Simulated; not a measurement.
# What other settings do to the phonons of KRbLi2S2 (built on the sites of a database entry of KLiS), part 3 of 3

Wanted: the effect of changed and faulty phonon settings on KRbLi2S2 (built on the sites of a database entry of KLiS).

DFT LDA, scalar-relativistic, plane waves, PAW.

So far. Step 2 (Zone-centre response): Before it was imposed, the acoustic sum rule was missed by 2.7e-4 eV/Å² and the charge sum rule by 0.0018 e. Small misses are needed for a sound result but don't prove that mesh and cutoff are converged. The lowest optical mode is real, 80.6 cm⁻¹. Step 3 (Response at finite wavevector): Symmetry leaves 3 wavevectors to solve. The lowest mode among them, the acoustic zeros apart, lies at q = (0, 0.333, 0) and is real, 64.3 cm⁻¹.

The structure was built from a prototype and need not be the compound's stable phase.

**5. Test: response accuracy low**

The change under test: response accuracy low. The key sets when the response loops end. Against the base run the input also has a 2×2×1 q mesh and its own field response in place of the typed tensors.

input.yaml

```yaml
crystal:
  lattice:
    - [4.1239751096, 0.0, 0.0]
    - [-2.0619875548, 3.5714672095, 0.0]
    - [0.0, 0.0, 8.9779735595]
  atoms:
    - { symbol: Rb, position: [0.0, 0.0, 0.0] }
    - { symbol: K, position: [0.0, 0.0, 0.5] }
    - { symbol: Li, position: [0.6666666667, 0.3333333333, 0.2636111702] }
    - { symbol: Li, position: [0.3333333333, 0.6666666667, 0.7363888298] }
    - { symbol: S, position: [0.3333333333, 0.6666666667, 0.2612785185] }
    - { symbol: S, position: [0.6666666667, 0.3333333333, 0.7387214815] }
kpoints:
  mp_grid: { grid: [6, 6, 2] }
hamiltonian:
  xc: lda
scf:
  occupations: { method: fixed }
output:
  eigenvalues: true
phonons:
  method: dfpt
  dielectric: true
  rigid_motions: translations
  qmesh: [2, 2, 1]
  temperatures: { t_max: 1000, t_step: 50 }
  qpath:
    path:
      - [[0.0, 0.0, 0.0], [0.5, 0.0, 0.0], [0.33333333, 0.33333333, 0.0], [0.0, 0.0, 0.0], [0.0, 0.0, 0.5], [0.5, 0.0, 0.5], [0.33333333, 0.33333333, 0.5], [0.0, 0.0, 0.5]]
      - [[0.5, 0.0, 0.5], [0.5, 0.0, 0.0]]
      - [[0.33333333, 0.33333333, 0.5], [0.33333333, 0.33333333, 0.0]]
    npoints: 10
  response_accuracy: low
```

The run is started by

```sh
dft run input.yaml --threads 8 --pin off --max-ram 14336MiB --backend cpu --events-out ev --progress --plain --runs-dir out
```

Numbers of over 12 decimals in the logs are rounded to 6 here.

What it wrote:

```text
[...]
Crystal: 6 atoms, lattice volume = 132.233 Å³
Basis set: ecut = 420 eV, 2551 PW (Γ), exchange–correlation on 60×60×128 points (8 copies of the dense FFT grid, shifted against one another)
Bands: 24, of which v1, the nominal top of the filled ones, is band 18 counted from 1 (17 counted from 0)
Symmetry: 12 space group operations
k-points: 26 of 72 (irreducible under 2 space group operations, time reversal used)
[...]
SCF iter   1: F=—  HF=-6816.833752 eV  |F-HF|=—  |Δ(HF+E_count)|=         —  Δρ=5.86e-3  dr2=4.17e-2  ethr=1.77e-3  ⟨swp⟩=4.9  Hψ=2473  notcnv=0  defer=103
[...]
SCF iter   9: F=-6816.813830 eV  HF=-6816.813830 eV  |F-HF|=4.55e-12  |Δ(HF+E_count)|=  4.09e-11  Δρ=8.37e-8  dr2=1.88e-11  ethr=1.00e-12  ⟨swp⟩=13.0  Hψ=4441  notcnv=0
SCF 1 converged in 9 iterations: F = -6816.813830 eV  dr2 = 1.88e-11
[...]
Bands: 19, of which v1, the nominal top of the filled ones, is band 18 counted from 1 (17 counted from 0)
k-points: 72 of 256 (irreducible under 4 space group operations)
[...]
Eigensolver: Dense (72 Hₖ)
SCF iter   1: F=—  HF=-6816.809762 eV  |F-HF|=—  |Δ(HF+E_count)|=         —  Δρ=8.77e-5  dr2=2.78e-6  ethr=1.00e-1
[...]
SCF iter   3: F=-6816.809763 eV  HF=-6816.809763 eV  |F-HF|=5.98e-9  |Δ(HF+E_count)|=   3.39e-7  Δρ=3.08e-6  dr2=2.28e-8  ethr=2.06e-9
SCF 1 converged in 3 iterations: F = -6816.809763 eV  dr2 = 2.28e-8
[...]
SCF converged after 9 iterations
Free energy (F): -6816.813830 eV
[...]
Internal energy: -6816.813830 eV  (E = F + TS)
E sigma→0 (E₀):  -6816.813830 eV
Fermi energy:    3.640627 eV
[...]
--- Band table (eV; the first three rows and the last of 26) ---
  k-point 0: bands = [... 14 lower, 3.4114, 3.4114, 3.6406, 3.6406, 6.2621, 8.6294, 9.2777, 9.3244, ... 2 higher]
  k-point 1: bands = [... 14 lower, 3.5055, 3.5055, 3.5383, 3.5383, 7.4579, 8.0078, 8.9977, 9.2591, ... 2 higher]
  k-point 2: bands = [... 14 lower, 3.0525, 3.2499, 3.2735, 3.4380, 6.8769, 8.5556, 8.9472, 9.2152, ... 2 higher]
  k-point 25: bands = [... 14 lower, 2.7038, 2.7283, 3.0421, 3.1976, 7.4621, 7.7574, 9.1767, 9.3291, ... 2 higher]
[...]
ASR residual: 2.742e-4 → 0.000e0 eV/Å²; symmetrization residual: 8.966e-6 eV/Å²
  ASR residual per site (eV/Å²): 2.74e-4 2.20e-6 6.73e-6 6.73e-6 2.31e-5 2.31e-5
[...]
ε∞ (high-frequency dielectric tensor):
        3.674060    -0.000000     0.000000
       -0.000000     3.674060     0.000000
        0.000000     0.000000     3.942674
  ε⁰ (static dielectric tensor: ions relaxed, cell fixed):
        7.045886    -0.000000     0.000000
       -0.000000     7.045886     0.000000
        0.000000     0.000000     9.644763
  ε⁰ − ε∞ (ionic part):
        3.371826    -0.000000     0.000000
       -0.000000     3.371826     0.000000
        0.000000     0.000000     5.702090
[...]
Born effective charges Z* (e; rows j = field, columns β = displacement):
    site 0:
         1.01369   -0.00000   -0.00000
         0.00000    1.01369    0.00000
         0.00000    0.00000    1.38622
    site 1:
         0.98668   -0.00000    0.00000
        -0.00000    0.98668    0.00000
         0.00000    0.00000    1.24145
    site 2:
         1.03569   -0.00000    0.00000
        -0.00000    1.03569    0.00000
         0.00000    0.00000    0.61404
    site 3:
         1.03569   -0.00000    0.00000
        -0.00000    1.03569    0.00000
         0.00000    0.00000    0.61404
    site 4:
        -2.03587    0.00000   -0.00000
         0.00000   -2.03587   -0.00000
        -0.00000   -0.00000   -1.92788
    site 5:
        -2.03587    0.00000   -0.00000
         0.00000   -2.03587   -0.00000
        -0.00000   -0.00000   -1.92788
  Z* charge neutrality: 1.792e-3 e pre-enforcement
[...]
optical modes at Γ without the LO–TO term, one row a degenerate level:
      ω (cm⁻¹)  modes    IR ((D/Å)²/amu)
         80.59      2             0.2458
        111.42      2             0.0000
        128.06      1             2.9096
        141.00      2             4.7155
        151.82      1             0.0000
        164.63      1             3.9973
        288.30      1             2.3772
        308.36      1             0.0000
        400.21      2             0.0000
        400.41      2            22.9363
  optical modes at Γ + LO–TO along q̂ = [1.0000, 0.0000, 0.0000]:
      ω (cm⁻¹)  modes    IR ((D/Å)²/amu)
         80.59      1             0.1229
         82.16      1             0.0272
        111.42      2             0.0000
[...]
optical modes at Γ + LO–TO along q̂ = [0.0000, 1.0000, 0.0000]:
      ω (cm⁻¹)  modes    IR ((D/Å)²/amu)
[...]
400.41      1            11.4682
        462.24      1            12.6634
  optical modes at Γ + LO–TO along q̂ = [0.0000, 0.0000, 1.0000]:
      ω (cm⁻¹)  modes    IR ((D/Å)²/amu)
         80.59      2             0.2458
        111.42      2             0.0000
        141.00      2             4.7155
        141.00      1             0.1884
        151.82      1             0.0000
        214.67      1             3.7040
        308.36      1             0.0000
        314.06      1             5.3918
        400.21      2             0.0000
        400.41      2            22.9363
--- Phonons (arbitrary-q DFPT): 2 irreducible q on the 2×2×1 mesh ---
[...]
interpolated dispersion: 94 rows × 18 modes
[...]
```

It took 21 s on 8 threads of Intel Xeon Platinum 8559C (Emerald Rapids), shared host; peak memory 1 GiB; 2.4 min of CPU time.

Numbers from this step:

```
sum-rule residual before enforcement                          : 2.74e-4 eV/Å²
lowest mode on the q mesh (acoustic modes at Γ apart)         : 59.5 cm⁻¹
highest frequency at a solved wavevector (no LO-TO term at Γ) : 410.4 cm⁻¹
```

Frequencies (cm⁻¹) solved at each irreducible wavevector; negative means imaginary. Frequencies by wavevector, by row:

| q in reciprocal lattice units | star | mode 1 | mode 2 | mode 3 | mode 4 | mode 16 | mode 17 | mode 18 |
| --- | --- | --- | --- | --- | --- | --- | --- | --- |
| 0 0 0 | 1 | 0 | 0 | 0 | 80.6 | 400.2 | 400.4 | 400.4 |
| 0 -0.5 0 | 3 | 59.5 | 68.6 | 82.6 | 111.6 | 391.4 | 408.7 | 410.4 |

Without the LO-TO term. Patterns of degenerate modes are one choice out of their space. The modes at Γ (shares of kinetic energy by element, %):

| mode | frequency (cm⁻¹) | symmetry | Rb % | K % | Li % | S % |
| --- | --- | --- | --- | --- | --- | --- |
| 1 | 0.0 | acoustic | 42 | 19 | 7 | 32 |
| 2 | 0.0 | acoustic | 42 | 19 | 7 | 32 |
| 3 | 0.0 | acoustic | 42 | 19 | 7 | 32 |
| 4 | 80.6 | Eu | 54 | 33 | 2 | 11 |
| 5 | 80.6 | Eu | 54 | 33 | 2 | 11 |
| 6 | 111.4 | Eg | 0 | 0 | 16 | 84 |
| 7 | 111.4 | Eg | 0 | 0 | 16 | 84 |
| 8 | 128.1 | A2u | 53 | 6 | 0 | 41 |
| 9 | 141.0 | Eu | 4 | 47 | 6 | 42 |
| 10 | 141.0 | Eu | 4 | 47 | 6 | 42 |
| 11 | 151.8 | A1g | 0 | 0 | 19 | 81 |
| 12 | 164.6 | A2u | 3 | 71 | 1 | 26 |
| 13 | 288.3 | A2u | 2 | 4 | 92 | 2 |
| 14 | 308.4 | A1g | 0 | 0 | 81 | 19 |
| 15 | 400.2 | Eg | 0 | 0 | 84 | 16 |
| 16 | 400.2 | Eg | 0 | 0 | 84 | 16 |
| 17 | 400.4 | Eu | 0 | 0 | 84 | 15 |
| 18 | 400.4 | Eu | 0 | 0 | 84 | 15 |

With response accuracy low the modes at Γ move by less than 0.1 cm⁻¹.

The log warns of the k mesh: “the force constants stand on the 6×6×2 k-mesh, whose period is 10.17 times the interband length at k = (0.0000, 0.0000, 0.0000), direct gap 2.621 eV, under 14: take them and everything formed from them as unconverged”.

**6. Results**

```yaml
highest_optical_mode_at_the_zone_centre_no_lo_to_term_base: 400 cm⁻¹
lowest_optical_zone_centre_mode_base: 80.6 cm⁻¹
highest_optical_mode_at_the_zone_centre_no_lo_to_term_response_accuracy_low: 400 cm⁻¹
lowest_optical_zone_centre_mode_response_accuracy_low: 80.6 cm⁻¹
```

In words: Of the tests that ran, the largest move (5.6 cm⁻¹) comes with looser force threshold. With finite displacements and looser force threshold in place of linear response, the modes at Γ move by up to 5.6 cm⁻¹, and the result is not to be trusted. With response accuracy low the modes at Γ move by less than 0.1 cm⁻¹. With the field response the log warns that the k mesh is coarse for the force constants too, so the frequencies may not be converged. The q mesh is too sparse to interpolate, so only the solved wavevectors are given. The program warns that the interpolation holds no quadrupole term, so branches close to Γ can be off in this crystal. The starting cell was built on a prototype and not taken from a measurement, so the phase need not exist. These are harmonic frequencies at zero temperature: anharmonic shifts, linewidths and thermal expansion are left out.

[Logs are printed without paths, hosts, clocks, repeated set-up lines and the standing remarks that a program may print on its own settings, such as how far it seeks lower states.]

[Hosts, paths, dates, database ids (printed as entryN), source tags and the programs' standing remarks are cut or masked in the printed files.]
